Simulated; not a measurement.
# Random alloy of the hcp Co-W line, x = 0.0312 (64 atoms): geometry optimisation

How does random alloy of the hcp Co-W line, x = 0.0312 (64 atoms) relax, and what do bonds and levels look like afterwards?

Method: Kohn-Sham DFT, PBE, PAW (set soft_2), plane waves.

## 1. The structure

The cell holds 64 atoms: 62 Co and 2 W. Cell: a = 9.996 Å, b = 9.996 Å, c = 8.114 Å, α = 90.0°, β = 90.0°, γ = 120.0°. It derives from Co (hcp Co-W) and W, repeated 4×4×2. Hcp Co-W: 64 atoms, 2 of 64 Co sites given to W at random, cell and internal coordinates interpolated linearly between the end members (Vegard's rule); not relaxed, displaced by a Gaussian of 0.02 Å. Lattice constants are starting values near those of PBE.

Before any run, some limits are plain. The host structure and its lattice constant were typed by rule, without a check against the phase diagram. No spin–orbit coupling is included, so levels derived from the heavy atoms are approximate.

## 2. Single point at the start

The forces at the start show how far the geometry lies from a minimum of this functional.

File input.yaml:

```yaml
crystal:
  lattice:
    - [9.99596, 0.0, 0.0]
    - [-4.99798, 8.65676, 0.0]
    - [0.0, 0.0, 8.11394]
  atoms:
    - { symbol: Co, position: [0.00254, 0.99859, 0.9987], spin: 1.7 }
    - { symbol: Co, position: [0.08219, 0.16867, 0.24433], spin: 1.7 }
    - { symbol: Co, position: [0.00261, 0.99824, 0.50079], spin: 1.7 }
    - { symbol: Co, position: [0.08452, 0.17004, 0.74492], spin: 1.7 }
    - { symbol: Co, position: [0.99891, 0.24911, 0.00279], spin: 1.7 }
    - { symbol: Co, position: [0.08093, 0.41627, 0.24784], spin: 1.7 }
    - { symbol: Co, position: [0.00076, 0.25135, 0.49729], spin: 1.7 }
    - { symbol: Co, position: [0.08667, 0.41875, 0.75124], spin: 1.7 }
    - { symbol: Co, position: [0.00101, 0.49842, 0.9997], spin: 1.7 }
    - { symbol: Co, position: [0.08115, 0.66605, 0.25131], spin: 1.7 }
    - { symbol: Co, position: [0.99816, 0.49908, 0.49831], spin: 1.7 }
    - { symbol: Co, position: [0.08087, 0.66512, 0.74997], spin: 1.7 }
    - { symbol: Co, position: [0.99804, 0.75054, 0.00409], spin: 1.7 }
    - { symbol: Co, position: [0.0846, 0.91622, 0.24781], spin: 1.7 }
    - { symbol: Co, position: [0.00046, 0.75391, 0.50013], spin: 1.7 }
    - { symbol: Co, position: [0.08228, 0.91711, 0.75518], spin: 1.7 }
    - { symbol: Co, position: [0.25095, 0.00143, 0.00074], spin: 1.7 }
    - { symbol: Co, position: [0.33131, 0.16403, 0.24914], spin: 1.7 }
    - { symbol: W, position: [0.25026, 0.00136, 0.50207] }
    - { symbol: Co, position: [0.33553, 0.16733, 0.75218], spin: 1.7 }
    - { symbol: Co, position: [0.24994, 0.25289, 0.00126], spin: 1.7 }
    - { symbol: Co, position: [0.3333, 0.4178, 0.24981], spin: 1.7 }
    - { symbol: Co, position: [0.25402, 0.25351, 0.50539], spin: 1.7 }
    - { symbol: Co, position: [0.32887, 0.41333, 0.74876], spin: 1.7 }
    - { symbol: Co, position: [0.25133, 0.50202, 0.00078], spin: 1.7 }
    - { symbol: Co, position: [0.32893, 0.66596, 0.25204], spin: 1.7 }
    - { symbol: Co, position: [0.25134, 0.50176, 0.49945], spin: 1.7 }
    - { symbol: Co, position: [0.33315, 0.6671, 0.75101], spin: 1.7 }
    - { symbol: Co, position: [0.25053, 0.75027, 0.99835], spin: 1.7 }
    - { symbol: Co, position: [0.33423, 0.91695, 0.25278], spin: 1.7 }
    - { symbol: Co, position: [0.25261, 0.75043, 0.49907], spin: 1.7 }
    - { symbol: Co, position: [0.33254, 0.91765, 0.75019], spin: 1.7 }
    - { symbol: Co, position: [0.49936, 0.0001, 0.99847], spin: 1.7 }
    - { symbol: Co, position: [0.58421, 0.16563, 0.25302], spin: 1.7 }
    - { symbol: Co, position: [0.50149, 0.00137, 0.4973], spin: 1.7 }
    - { symbol: Co, position: [0.58453, 0.16838, 0.74765], spin: 1.7 }
    - { symbol: Co, position: [0.49951, 0.25008, 0.99662], spin: 1.7 }
    - { symbol: Co, position: [0.58494, 0.41862, 0.24788], spin: 1.7 }
    - { symbol: Co, position: [0.49919, 0.24697, 0.4999], spin: 1.7 }
    - { symbol: Co, position: [0.5814, 0.41926, 0.75101], spin: 1.7 }
    - { symbol: Co, position: [0.49906, 0.49821, 0.00314], spin: 1.7 }
    - { symbol: Co, position: [0.58512, 0.66237, 0.25305], spin: 1.7 }
    - { symbol: Co, position: [0.50365, 0.50078, 0.49704], spin: 1.7 }
    - { symbol: Co, position: [0.58485, 0.66625, 0.74851], spin: 1.7 }
    - { symbol: Co, position: [0.49817, 0.75127, 0.00195], spin: 1.7 }
    - { symbol: Co, position: [0.58269, 0.91787, 0.24718], spin: 1.7 }
    - { symbol: Co, position: [0.50166, 0.75011, 0.49954], spin: 1.7 }
    - { symbol: Co, position: [0.58413, 0.91867, 0.75185], spin: 1.7 }
    - { symbol: Co, position: [0.75122, 0.00032, 0.00019], spin: 1.7 }
    - { symbol: W, position: [0.83484, 0.1672, 0.25168] }
    - { symbol: Co, position: [0.74657, 0.99437, 0.50256], spin: 1.7 }
    - { symbol: Co, position: [0.83822, 0.16769, 0.74975], spin: 1.7 }
    - { symbol: Co, position: [0.74959, 0.24972, 4.0e-05], spin: 1.7 }
    - { symbol: Co, position: [0.83049, 0.41547, 0.24754], spin: 1.7 }
    - { symbol: Co, position: [0.75016, 0.24931, 0.50122], spin: 1.7 }
    - { symbol: Co, position: [0.83412, 0.41895, 0.75053], spin: 1.7 }
    - { symbol: Co, position: [0.75219, 0.49562, 0.99841], spin: 1.7 }
    - { symbol: Co, position: [0.83806, 0.67251, 0.24939], spin: 1.7 }
    - { symbol: Co, position: [0.74983, 0.49948, 0.50328], spin: 1.7 }
    - { symbol: Co, position: [0.83354, 0.66824, 0.74921], spin: 1.7 }
    - { symbol: Co, position: [0.74782, 0.75072, 0.00124], spin: 1.7 }
    - { symbol: Co, position: [0.83579, 0.91641, 0.24848], spin: 1.7 }
    - { symbol: Co, position: [0.7514, 0.75056, 0.50069], spin: 1.7 }
    - { symbol: Co, position: [0.83453, 0.91935, 0.75091], spin: 1.7 }
magnetization:
  spin_polarized: true
kpoints:
  mp_grid: { grid: [2, 2, 2] }
hamiltonian:
  xc: pbe
scf:
  occupations: { method: fermi_dirac, width: 0.1 }
  lower_state_search: "off"
output:
  forces: true
```

Command:

```bash
$ dft run input.yaml --threads 6 --pin off --max-ram 76800MiB --backend cuda --events-out ev --progress --plain --runs-dir out
```

Numbers of over 12 decimals in the logs are rounded to 6 here.

The program printed:

```text
Engine: dft, x86_64-unknown-linux-gnu
Pseudopotentials: kind: paw
Pseudopotential: Co, paw, valence charge 17, recommended cutoff 420 eV (normal), Co.paw
Pseudopotential: W, paw, valence charge 14, recommended cutoff 420 eV (normal), W.paw
[... 5 lines on functional and potentials left out ...]
device memory: the entry about to start is reckoned to put 21.7 GiB on a device that reports 43.0 GiB free
GPU FFT provider: cuFFT
GPU libraries: cuBLAS 13.8.2, cuFFT 12.4.0, cuSOLVER 12.3.4
Crystal: 64 atoms, lattice volume = 702.121 Å³
Basis set: ecut = 420 eV, 13719 PW (Γ), exchange–correlation on 144×144×120 points (8 copies of the dense FFT grid, shifted against one another)
Bands: 713, of which v1, the nominal top of the filled ones, is band 541 counted from 1 (540 counted from 0)
Symmetry: 1 space group operations
Space group: P1 (ITA 1), of the structure as read, at distance tolerance 8.9e-5 Å
Magnetic group: BNS 1.1 (UNI 1), of the structure as read, at distance tolerance 8.9e-5 Å
k-points: 8
[... 5 lines on functional and potentials left out ...]
Initial density: superposition of atomic densities (chi_scale 0.1, normalization cell, long waves kept (reshape's long-wave potential 0.14 eV rms))
Starting moments: Σ|m| = 105.4 μB on 62 of 64 sites
Initial wavefunctions: pseudopotential atomic-orbital guess
GPU buffer pool allocated for 311040 grid points (all kernels)
GPU transforms: local potential and band sums: pruned to the plane-wave sphere, on 72×72×60
Functional: x = pbe(κ = 0.804, μ = 0.219515), c = pbe(β = 0.066725)
SCF iter   1: F=—  HF=-338600.269506 eV  |F-HF|=—  |Δ(HF+E_count)|=         —  Δρ=7.18e-2 (↑4.07e-2 ↓7.18e-2)  dr2=2.43e2  dr2_m=5.26e0  M=90.574 μB ∫|m|=93.800 μB  β_m=0.30  ethr=3.10e-3  ⟨swp⟩=4.0  Hψ=33659  notcnv=0  defer=755
preconditioner: auto → Kerker (q_TF=auto, 2.932 Å⁻¹)  [metal: Δε(μ)=0.002 eV  Ē_g=8.846 eV  σ=0.100 eV  W_gap=0.01  n_scr=282 (ndim 8)  ℏωp=33.8 eV  f_vac=0.000  D(μ)=66.67/eV (n_scr^D=898)]
spin=Collinear: Kerker preconditioning applied to the charge; magnetization (m = ρ↑ − ρ↓) channel mixes plain (no charge-response kernel on spin).
SCF iter   2: F=—  HF=-338598.185601 eV  |F-HF|=—  |Δ(HF+E_count)|=    2.08e0  Δρ=1.15e-1 (↑4.51e-2 ↓1.15e-1)  dr2=1.65e2  dr2_m=1.10e1  M=88.618 μB ∫|m|=93.652 μB  β_m=0.30  ethr=3.10e-3  ⟨swp⟩=2.8  Hψ=20922  notcnv=0  defer=1531
SCF iter   3: F=—  HF=-338593.815053 eV  |F-HF|=—  |Δ(HF+E_count)|=    4.37e0  Δρ=5.94e-2 (↑2.97e-2 ↓5.94e-2)  dr2=1.23e2  dr2_m=2.86e0  M=89.983 μB ∫|m|=96.176 μB  β_m=0.30  ethr=3.10e-3  ⟨swp⟩=2.9  Hψ=15359  notcnv=0  defer=1531
SCF iter   4: F=—  HF=-338589.688038 eV  |F-HF|=—  |Δ(HF+E_count)|=    4.13e0  Δρ=2.44e-2 (↑1.86e-2 ↓2.44e-2)  dr2=4.32e0  dr2_m=2.26e0  M=91.386 μB ∫|m|=98.727 μB  β_m=0.30  ethr=3.10e-3  ⟨swp⟩=2.9  Hψ=21869  notcnv=0  defer=1522
SCF iter   5: F=—  HF=-338589.995057 eV  |F-HF|=—  |Δ(HF+E_count)|=   3.07e-1  Δρ=2.09e-2 (↑1.53e-2 ↓2.09e-2)  dr2=2.58e0  dr2_m=1.55e0  M=91.322 μB ∫|m|=99.558 μB  β_m=0.30  ethr=3.99e-4  ⟨swp⟩=2.2  Hψ=13580  notcnv=0  defer=1507
SCF iter   6: F=—  HF=-338590.265886 eV  |F-HF|=—  |Δ(HF+E_count)|=   2.71e-1  Δρ=1.41e-2 (↑1.24e-2 ↓1.41e-2)  dr2=6.77e-1  dr2_m=1.04e0  M=91.233 μB ∫|m|=100.216 μB  β_m=0.30  ethr=2.38e-4  ⟨swp⟩=2.1  Hψ=17034  notcnv=0  defer=1507
SCF iter   7: F=—  HF=-338590.469551 eV  |F-HF|=—  |Δ(HF+E_count)|=   2.04e-1  Δρ=1.28e-2 (↑1.15e-2 ↓1.28e-2)  dr2=7.69e-1  dr2_m=8.38e-1  M=91.614 μB ∫|m|=101.073 μB  β_m=0.30  ethr=6.25e-5  ⟨swp⟩=2.2  Hψ=16422  notcnv=0  defer=1500
SCF iter   8: F=—  HF=-338590.538216 eV  |F-HF|=—  |Δ(HF+E_count)|=   6.87e-2  Δρ=9.77e-3 (↑9.51e-3 ↓9.77e-3)  dr2=3.11e-1  dr2_m=5.69e-1  M=91.686 μB ∫|m|=101.607 μB  β_m=0.30  ethr=6.25e-5  ⟨swp⟩=1.4  Hψ=11748  notcnv=0  defer=1486
SCF iter   9: F=—  HF=-338590.576247 eV  |F-HF|=—  |Δ(HF+E_count)|=   3.80e-2  Δρ=7.78e-3 (↑7.78e-3 ↓6.86e-3)  dr2=4.46e-2  dr2_m=3.38e-1  M=91.605 μB ∫|m|=101.922 μB  β_m=0.30  ethr=2.88e-5  ⟨swp⟩=2.1  Hψ=19226  notcnv=0  defer=1478
SCF iter  10: F=—  HF=-338590.625612 eV  |F-HF|=—  |Δ(HF+E_count)|=   4.94e-2  Δρ=6.44e-3 (↑6.22e-3 ↓6.44e-3)  dr2=2.46e-2  dr2_m=2.54e-1  M=91.708 μB ∫|m|=102.311 μB  β_m=0.30  ethr=4.12e-6  ⟨swp⟩=2.0  Hψ=15987  notcnv=0  defer=1478
[...]
spin-set hold released at iteration 10 (site moments contracting): the magnetisation degrees of freedom join the quasi-Newton model from the next iteration; the mixer history was flushed
[...]
SCF iter  20: F=—  HF=-338590.699908 eV  |F-HF|=—  |Δ(HF+E_count)|=   2.25e-2  Δρ=1.29e-4 (↑4.35e-5 ↓1.29e-4)  dr2=2.11e-4  dr2_m=1.54e-5  M=92.187 μB ∫|m|=103.999 μB  β_m=0.33  ethr=1.16e-8  ⟨swp⟩=1.2  Hψ=11684  notcnv=0  defer=1480
SCF iter  21: F=—  HF=-338590.699904 eV  |F-HF|=—  |Δ(HF+E_count)|=   3.93e-6  Δρ=7.64e-5 (↑3.98e-5 ↓7.64e-5)  dr2=8.46e-5  dr2_m=4.87e-6  M=92.187 μB ∫|m|=103.998 μB  β_m=0.27  ethr=1.16e-8  ⟨swp⟩=1.2  Hψ=9953  notcnv=0  defer=1480
SCF iter  22: F=—  HF=-338590.699937 eV  |F-HF|=—  |Δ(HF+E_count)|=   3.36e-5  Δρ=3.18e-5 (↑1.66e-5 ↓3.18e-5)  dr2=8.73e-6  dr2_m=2.05e-6  M=92.188 μB ∫|m|=103.999 μB  β_m=0.28  ethr=7.82e-9  ⟨swp⟩=1.0  Hψ=9928  notcnv=0  defer=1480
SCF iter  23: F=—  HF=-338590.699937 eV  |F-HF|=—  |Δ(HF+E_count)|=   3.99e-7  Δρ=2.24e-5 (↑9.85e-6 ↓2.24e-5)  dr2=4.12e-6  dr2_m=7.40e-7  M=92.188 μB ∫|m|=104.000 μB  β_m=0.28  ethr=8.07e-10  ⟨swp⟩=1.0  Hψ=9928  notcnv=0  defer=1480
SCF iter  24: F=—  HF=-338590.699937 eV  |F-HF|=—  |Δ(HF+E_count)|=   2.26e-7  Δρ=2.13e-5 (↑6.90e-6 ↓2.13e-5)  dr2=3.62e-6  dr2_m=7.29e-7  M=92.188 μB ∫|m|=104.000 μB  β_m=0.29  ethr=3.81e-10  ⟨swp⟩=2.2  Hψ=12436  notcnv=0  defer=1480
SCF iter  25: F=—  HF=-338590.699937 eV  |F-HF|=—  |Δ(HF+E_count)|=   1.40e-7  Δρ=1.58e-5 (↑4.46e-6 ↓1.58e-5)  dr2=1.59e-6  dr2_m=4.34e-7  M=92.188 μB ∫|m|=104.001 μB  β_m=0.57  ethr=3.34e-10  ⟨swp⟩=1.0  Hψ=9928  notcnv=0  defer=1480
SCF iter  26: F=—  HF=-338590.699938 eV  |F-HF|=—  |Δ(HF+E_count)|=   8.03e-7  Δρ=3.72e-5 (↑1.25e-5 ↓3.72e-5)  dr2=1.80e-5  dr2_m=1.06e-6  M=92.189 μB ∫|m|=104.003 μB  β_m=0.38  ethr=1.47e-10  ⟨swp⟩=2.0  Hψ=15284  notcnv=0  defer=1480  recentre
SCF iter  27: F=—  HF=-338590.699937 eV  |F-HF|=—  |Δ(HF+E_count)|=   5.87e-7  Δρ=4.79e-6 (↑2.14e-6 ↓4.79e-6)  dr2=1.83e-7  dr2_m=4.28e-8  M=92.189 μB ∫|m|=104.003 μB  β_m=0.44  ethr=1.47e-10  ⟨swp⟩=2.0  Hψ=14022  notcnv=0  defer=1480
SCF iter  28: F=—  HF=-338590.699937 eV  |F-HF|=—  |Δ(HF+E_count)|=   3.69e-8  Δρ=9.40e-6 (↑3.77e-6 ↓9.40e-6)  dr2=1.05e-6  dr2_m=6.90e-8  M=92.189 μB ∫|m|=104.004 μB  β_m=0.31  ethr=9.24e-12  ⟨swp⟩=3.0  Hψ=27245  notcnv=0  recentre
SCF iter  29: F=-338590.699937 eV  HF=-338590.699937 eV  |F-HF|=6.92e-8  |Δ(HF+E_count)|=   4.41e-8  Δρ=2.82e-6 (↑1.51e-6 ↓2.82e-6)  dr2=8.65e-8  dr2_m=1.18e-8  M=92.189 μB ∫|m|=104.004 μB  ethr=9.24e-12  ⟨swp⟩=2.0  Hψ=29851  notcnv=0
SCF 1 converged in 29 iterations: F = -338590.699937 eV  dr2 = 8.65e-8
  greatest PAW one-centre occupation: 1.001 electrons in one spin orbital (limit 2), on the Co atom at site 43 (counted from 0), in its partial waves of l = 1
SCF converged after 29 iterations
Magnetization: 92.1887 μB (587.0944 up, 494.9056 down)
Absolute magnetization: 104.0359 μB (∫|ρ↑−ρ↓|, with the PAW one-centre terms)
Spin contamination: 1.9280 ħ² per cell (⟨S²⟩ above its minimum at these occupations)
Per-site moments (μB) at R_I (Å): [(1.665497, 0.997883), (1.409613, 0.997694), (1.402619, 1.003054), (1.672956, 1.004546), (1.399333, 0.997694), [...]
Free energy (F): -338590.699937 eV
Harris-Foulkes:  -338590.699937 eV  (|F-HF|=6.92e-8)
Internal energy: -338588.654672 eV  (E = F + TS)
E sigma→0 (E₀):  -338589.677305 eV
Entropy (-TS):   -2.045265 eV (-31.957 meV/atom)
Fermi energy:    18.939769 eV
--- Per-component energies (eV) ---
  E_band       = -15138.306077
  E_kinetic    = 29045.739245
  E_local      = -177686.741175  (includes V_loc(G=0)·N_el)
  E_nonlocal   = 28152.495239
  E_hartree    = 74548.698900
  E_xc         = -10397.660923
  E_vxc        = -13206.603248  (∫ρ·V_xc dr)
  E_paw        = -111063.624499  (= ΣΔE_a)
  E_vpaw       = -30540.594787  (= ΣTr[D̂ρ^β])
  E_aug_tail   = 0.004654  (compensation charges beyond the density's cutoff)
  E_ewald      = -171187.566113
  E_smearing   = -2.045265  (= −TS)
  E_closure    = -0.000000  (closes the sum)
  Σ components = -338590.699937   (vs F -338590.699937, Δ=0.00e0)
--- Forces (eV/Å), atoms counted from 1 ---
  atom   1  Co    -0.37539889     0.29800901     0.11053700
  atom   2  Co     1.04985593    -0.26668752     0.51738008
  atom   3  Co    -0.99367849     0.42049202    -0.14206097
  atom   4  Co     0.15031858    -0.37066748     0.27606981
  atom   5  Co     0.40036673     0.29117943    -0.75981371
  atom   6  Co     0.43598663     0.69537931     0.14032125
  atom   7  Co     0.43107408     0.12404028     0.57809849
  atom   8  Co    -0.28778822    -0.03617348    -0.11440520
  atom   9  Co    -0.09115287     0.07899424     0.04615506
  atom  10  Co     0.14123852     0.09236693     0.00322926
  atom  11  Co     0.13324674     0.03984310     0.04881154
  atom  12  Co     0.10044822     0.28378465    -0.07190237
  atom  13  Co     0.24286299    -0.21393998    -0.33111779
  atom  14  Co    -0.34492955     0.03350397    -0.24670178
[...]
atom  63  Co    -0.01144723     0.00026974    -0.01448858
  atom  64  Co     0.09664685    -0.16940867    -0.03373292
  max |Σ_I F_I| component: 9.46e-6 eV/Å
```

Elapsed: 15 s, on 1 × NVIDIA H100 80GB HBM3 with 6 threads of AMD EPYC 7R13 (Zen 3), shared host; peak memory 1.6 GiB; 52 s of CPU time.

That memory is the host's; the program planned up to 21.7 GiB on the GPU.

Read from the output:

```yaml
free_energy: -338590.6999 eV
free_energy_per_atom: -5290.4797 eV/atom
scf_cycles: 29
r_m_s_force_component: 0.2942 eV/Å
longest_force: 1.2 eV/Å
fermi_energy: 18.94 eV
total_moment: 92.19 μB
absolute_moment: 104 μB
```

The r.m.s. force component of 0.29 eV/Å sets the starting point.

Length of the force by element:

```
element  coordination  atoms  mean length of the force (eV/Å)  spread   least  most
     Co           all     62                            0.438   0.271  0.0185  1.20
      W           all      2                            0.296   0.114   0.181  0.41
```

[end of part 1 of 3]

[Logs are printed without paths, hosts, clocks, repeated set-up lines and the standing remarks that a program may print on its own settings, such as how far it seeks lower states.]

[Hosts, paths, dates, database ids (printed as entryN), source tags and the programs' standing remarks are cut or masked in the printed files.]
